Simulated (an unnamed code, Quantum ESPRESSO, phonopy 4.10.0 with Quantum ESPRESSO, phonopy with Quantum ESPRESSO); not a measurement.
# NaSrBr3 (Pm-3m): zone-centre modes from displaced atoms

Is this structure of NaSrBr3 (Pm-3m) stable at the zone centre?

Main program and level: Quantum ESPRESSO 7.5; DFT LDA, scalar-relativistic, plane waves, JTH PAW pseudopotentials (first level).

Most raw output is cut from this account.

The structure was built from a prototype and need not be the compound's stable phase.

**1. The starting structure**

It takes space group Pm-3m (No. 221, cubic). The conventional cell has a = 6.154 Å, b = 6.154 Å, c = 6.154 Å, α = 90.00°, β = 90.00°, γ = 90.00°. Na has 12 Br at 4.35 Å nearest. Nearest to Sr lie 6 Br at 3.08 Å. Nearest to Br lie 2 Sr at 3.08 Å. Farther neighbours and most contacts between anions are not listed.

**2. A probe with smearing**

A cheap run with smearing and empty bands tells whether the crystal has a gap, which sets the smearing width and the k meshes later on.

This step: DFT LDA, scalar-relativistic, plane waves, PAW (unnamed code).

File input.yaml:

```yaml
crystal:
  lattice:
    - [6.1544, 0.0, 0.0]
    - [0.0, 6.1544, 0.0]
    - [0.0, 0.0, 6.1544]
  atoms:
    - { symbol: Na, position: [0.0, 0.0, 0.0] }
    - { symbol: Sr, position: [0.5, 0.5, 0.5] }
    - { symbol: Br, position: [0.5, 0.5, 0.0] }
    - { symbol: Br, position: [0.5, 0.0, 0.5] }
    - { symbol: Br, position: [0.0, 0.5, 0.5] }
kpoints:
  mp_grid: { grid: [4, 4, 4] }
hamiltonian:
  xc: lda
scf:
  occupations: { method: gaussian, width: 0.1 }
output:
  forces: true
  stress: true
  eigenvalues: true
```

Started as:

```bash
> dft run input.yaml --threads 2 --pin off --max-ram 5120MiB --backend cpu --events-out ev --progress --plain --runs-dir out
```

Run time: 1.8 s. Hardware: 2 threads of Arm Neoverse V1, shared host; peak memory 0.41 GiB.

Worked out from the results:

- pressure: -2.708 GPa
- gap on the k-mesh: 2.744 eV
- volume per atom: 46.62 Å³

A gap of 2.7 eV opens on this mesh, so the crystal is taken as an insulator; the start stands at -2.7 GPa.

**3. The level's own cell, Quantum ESPRESSO LDA**

A level has its own equilibrium cell, which is sought here. Plane waves with JTH PAW potentials: the basis doesn't move with the atoms and converges with the cutoff.

This step: DFT LDA, scalar-relativistic, plane waves, JTH PAW pseudopotentials (Quantum ESPRESSO 7.5).

File relax.py:

```python
import os
import numpy as np
from ase.io import read, write
from ase.calculators.espresso import Espresso, EspressoProfile
from ase.constraints import FixSymmetry
from ase.optimize import BFGS
from ase.filters import FrechetCellFilter

def calculator(label):
    return Espresso(profile=EspressoProfile(command='mpirun -n 2 pw.x -nk 2', pseudo_dir=os.path.abspath('pseudo')), directory=label,
                    pseudopotentials={'Na': 'Na.upf', 'Sr': 'Sr.upf', 'Br': 'Br.upf'}, kpts=(4, 4, 4),
                    input_data=dict(ecutwfc=50.0, ecutrho=250.0, occupations='smearing', smearing='gaussian', degauss=0.002, conv_thr=1e-10,
                                    mixing_beta=0.7, electron_maxstep=200, tprnfor=True, tstress=True))

atoms = read('POSCAR')
atoms.set_constraint(FixSymmetry(atoms, symprec=1e-3))
atoms.calc = calculator('relax')
opt = BFGS(FrechetCellFilter(atoms), trajectory='relax.traj')
if not opt.run(fmax=0.002, steps=80):
    raise RuntimeError('relaxation not converged')
print('cell', atoms.cell.cellpar().round(4), 'volume per atom', round(atoms.get_volume() / len(atoms), 4))
```

File POSCAR:

```
Na Sr Br
 1.0000000000000000
     6.1543999999999999    0.0000000000000000    0.0000000000000000
     0.0000000000000000    6.1543999999999999    0.0000000000000000
     0.0000000000000000    0.0000000000000000    6.1543999999999999
 Na  Sr  Br 
   1   1   3
Direct
  0.0000000000000000  0.0000000000000000  0.0000000000000000
  0.5000000000000000  0.5000000000000000  0.5000000000000000
  0.5000000000000000  0.5000000000000000  0.0000000000000000
  0.5000000000000000  0.0000000000000000  0.5000000000000000
  0.0000000000000000  0.5000000000000000  0.5000000000000000
```

Started as:

```bash
> python relax.py
```

Step by step:

| step | energy less that of the first step (eV) | volume (Å³) |
| --- | --- | --- |
| 1 | 0.0000 | 233.11 |
| 2 | -0.0279 | 231.45 |
| 3 | -0.3659 | 205.28 |
| 4 | -0.4117 | 185.38 |
| 5 | -0.4254 | 190.46 |
| 6 | -0.4248 | 189.99 |

| conventional cell, symmetrised | before | after | change |
| --- | --- | --- | --- |
| a (Å) | 6.154 | 5.749 | -6.6 % |
| b (Å) | 6.154 | 5.749 | -6.6 % |
| c (Å) | 6.154 | 5.749 | -6.6 % |
| volume (Å³/atom) | 46.62 | 38.00 | -18.5 % |

The relaxed structure:

```
Na Sr Br
1.0
     5.74880    0.00000    0.00000
     0.00000    5.74880    0.00000
     0.00000    0.00000    5.74880
Na Sr Br
1 1 3
Direct
  0.00000 0.00000 0.00000
  0.50000 0.50000 0.50000
  0.50000 0.50000 0.00000
  0.50000 0.00000 0.50000
  0.00000 0.50000 0.50000
```

Worked out from the results:

* volume per atom: 38.00 Å³

The free energy falls by 85.0 meV an atom, and the optimiser's largest gradient, the cell's included, ends at 4.5e-4 eV/Å.

**4. Forces on displaced atoms, Quantum ESPRESSO LDA (own cell)**

At the zone centre all cells move alike, so single atoms of the unit cell are moved, by 0.01 Å along the few directions that symmetry leaves unlike.

File forces.py:

```python
import os
import numpy as np
from ase.io import read, write
from ase.calculators.espresso import Espresso, EspressoProfile
from glob import glob

def calculator(label):
    return Espresso(profile=EspressoProfile(command='mpirun -n 2 pw.x -nk 2', pseudo_dir=os.path.abspath('pseudo')), directory=label,
                    pseudopotentials={'Na': 'Na.upf', 'Sr': 'Sr.upf', 'Br': 'Br.upf'}, kpts=(4, 4, 4),
                    input_data=dict(ecutwfc=50.0, ecutrho=250.0, occupations='smearing', smearing='gaussian', degauss=0.002, conv_thr=1e-10,
                                    mixing_beta=0.7, electron_maxstep=200, tprnfor=True, tstress=False))

forces = []
for name in sorted(glob('POSCAR-*')):
    atoms = read(name, format='vasp')
    atoms.calc = calculator(name.replace('POSCAR', 'disp'))
    forces.append(atoms.get_forces())
    print(name, 'energy', round(atoms.get_potential_energy(), 6), 'eV  largest force', round(float(abs(forces[-1]).max()), 5), 'eV/A', flush=True)
np.save('forces.npy', np.array(forces))
```

File POSCAR:

```
Na Sr Br
 1.0000000000000000
     5.7488017999999972    0.0000000000000000    0.0000000000000000
     0.0000000000000000    5.7488017999999972    0.0000000000000000
     0.0000000000000000    0.0000000000000000    5.7488017999999972
 Na  Sr  Br 
   1   1   3
Direct
  0.0000000000000000  0.0000000000000000  0.0000000000000000
  0.5000000000000000  0.5000000000000000  0.5000000000000000
  0.5000000000000000  0.5000000000000000  0.0000000000000000
  0.5000000000000000  0.0000000000000000  0.5000000000000000
  0.0000000000000000  0.5000000000000000  0.5000000000000000
```

File displace.py:

```python
import phonopy
from phonopy.interface.calculator import read_crystal_structure, write_supercells_with_displacements

cell, info = read_crystal_structure('POSCAR', interface_mode='vasp')
ph = phonopy.Phonopy(cell, supercell_matrix=[1, 1, 1], primitive_matrix='P')
ph.generate_displacements(distance=0.01)
write_supercells_with_displacements('vasp', ph.supercell, ph.supercells_with_displacements)
ph.save('phonopy_disp.yaml')
print(len(ph.supercells_with_displacements), 'displaced supercells of', len(ph.supercell), 'atoms')
```

Started as:

```bash
> python displace.py
> python forces.py
```

The largest force components lie between 0.0054 and 0.061 eV/Å.

**5. Force constants by phonopy, Quantum ESPRESSO LDA (own cell)**

Forces over shifts give the constants, symmetry fills in the rest, and the drift of the forces is removed so that the acoustic modes vanish at Γ.

File phonons.py:

```python
import numpy as np
import phonopy

ph = phonopy.load('phonopy_disp.yaml', produce_fc=False, is_nac=False)
f = np.load('forces.npy')
ph.forces = f - f.mean(axis=1, keepdims=True)
ph.produce_force_constants()
ph.symmetrize_force_constants()
ph.run_qpoints([[0, 0, 0]])
print('THz', np.round(ph.qpoints.frequencies[0], 3))
ph.set_irreps([0, 0, 0], degeneracy_tolerance=0.05)
ph.show_irreps()
```

Started as:

```bash
> python phonons.py
```

Numbers from this step:

* highest optical zone-centre mode (no LO-TO term): 203.4 cm⁻¹
* lowest optical zone-centre mode: -88.72 cm⁻¹

No LO-TO term; unit eigenvectors of the mass-weighted matrix. Modes at Γ, with each element's share of the kinetic energy (negative means imaginary):

| mode | frequency (cm⁻¹) | symmetry | Na % | Sr % | Br % |
| --- | --- | --- | --- | --- | --- |
| 1 | -88.7 | T1u | 84 | 0 | 16 |
| 2 | -88.7 | T1u | 84 | 0 | 16 |
| 3 | -88.7 | T1u | 84 | 0 | 16 |
| 4 | -35.2 | T2u | 0 | 0 | 100 |
| 5 | -35.2 | T2u | 0 | 0 | 100 |
| 6 | -35.2 | T2u | 0 | 0 | 100 |
| 7 | 0.0 | T1u | 7 | 25 | 68 |
| 8 | 0.0 | T1u | 7 | 25 | 68 |
| 9 | 0.0 | T1u | 7 | 25 | 68 |
| 10 | 47.4 | T1u | 10 | 33 | 57 |
| 11 | 47.4 | T1u | 10 | 33 | 57 |
| 12 | 47.4 | T1u | 10 | 33 | 57 |
| 13 | 203.4 | T1u | 0 | 42 | 58 |
| 14 | 203.4 | T1u | 0 | 42 | 58 |
| 15 | 203.4 | T1u | 0 | 42 | 58 |

Displacements in mode 1 (-88.7 cm⁻¹), the largest set to 1:
```
Na1  0.00 -0.30  1.00
Sr2  0.00 -0.01  0.03
Br3  0.00  0.05  0.01
Br4  0.00  0.00 -0.16
Br5  0.00  0.05 -0.16
```

Displacements in mode 4 (-35.2 cm⁻¹), the largest set to 1:
```
Na1  0.00  0.00  0.00
Sr2  0.00  0.00  0.00
Br3 -0.25  1.00  0.00
Br4  0.25  0.00 -0.83
Br5  0.00 -1.00  0.83
```

The lowest optical mode at Γ is imaginary, 89i cm⁻¹.

**6. Summary of results**

| Quantity | Value |
| --- | --- |
| space group after relaxation | Pm-3m |
| highest optical zone-centre mode (no LO-TO term) (first level) | 203.4 cm⁻¹ |

In words: With Quantum ESPRESSO LDA the optical modes of NaSrBr3 at the zone centre run from 89i to 203 cm⁻¹, so the structure is a saddle point at this level. Without the LO-TO term the highest polar mode is the transverse one. Run on this crystal but set aside and not shown: CP2K LDA DZVP-MOLOPT-SR-GTH (Gaussian sets with semicore s-block shells gave wrong forces in tests; it missed the first level by 70 % in the root mean square); GPAW LDA dzp (a grid too coarse for forces; it missed the first level by 21 % in the root mean square). No LO-TO term was added to the displaced-cell results, so polar modes near Γ lack their splitting. These are harmonic frequencies at zero temperature: anharmonic shifts and linewidths and thermal expansion are left out. The structure is a hypothetical one, built on a prototype.

[Host names and launcher messages were left out of these logs when they were recorded.]

[Logs are printed without paths, hosts, clocks, repeated set-up lines and the standing remarks that a program may print on its own settings, such as how far it seeks lower states.]

[Hosts, paths, dates, database ids (printed as entryN), source tags and the programs' standing remarks are cut or masked in the printed files.]
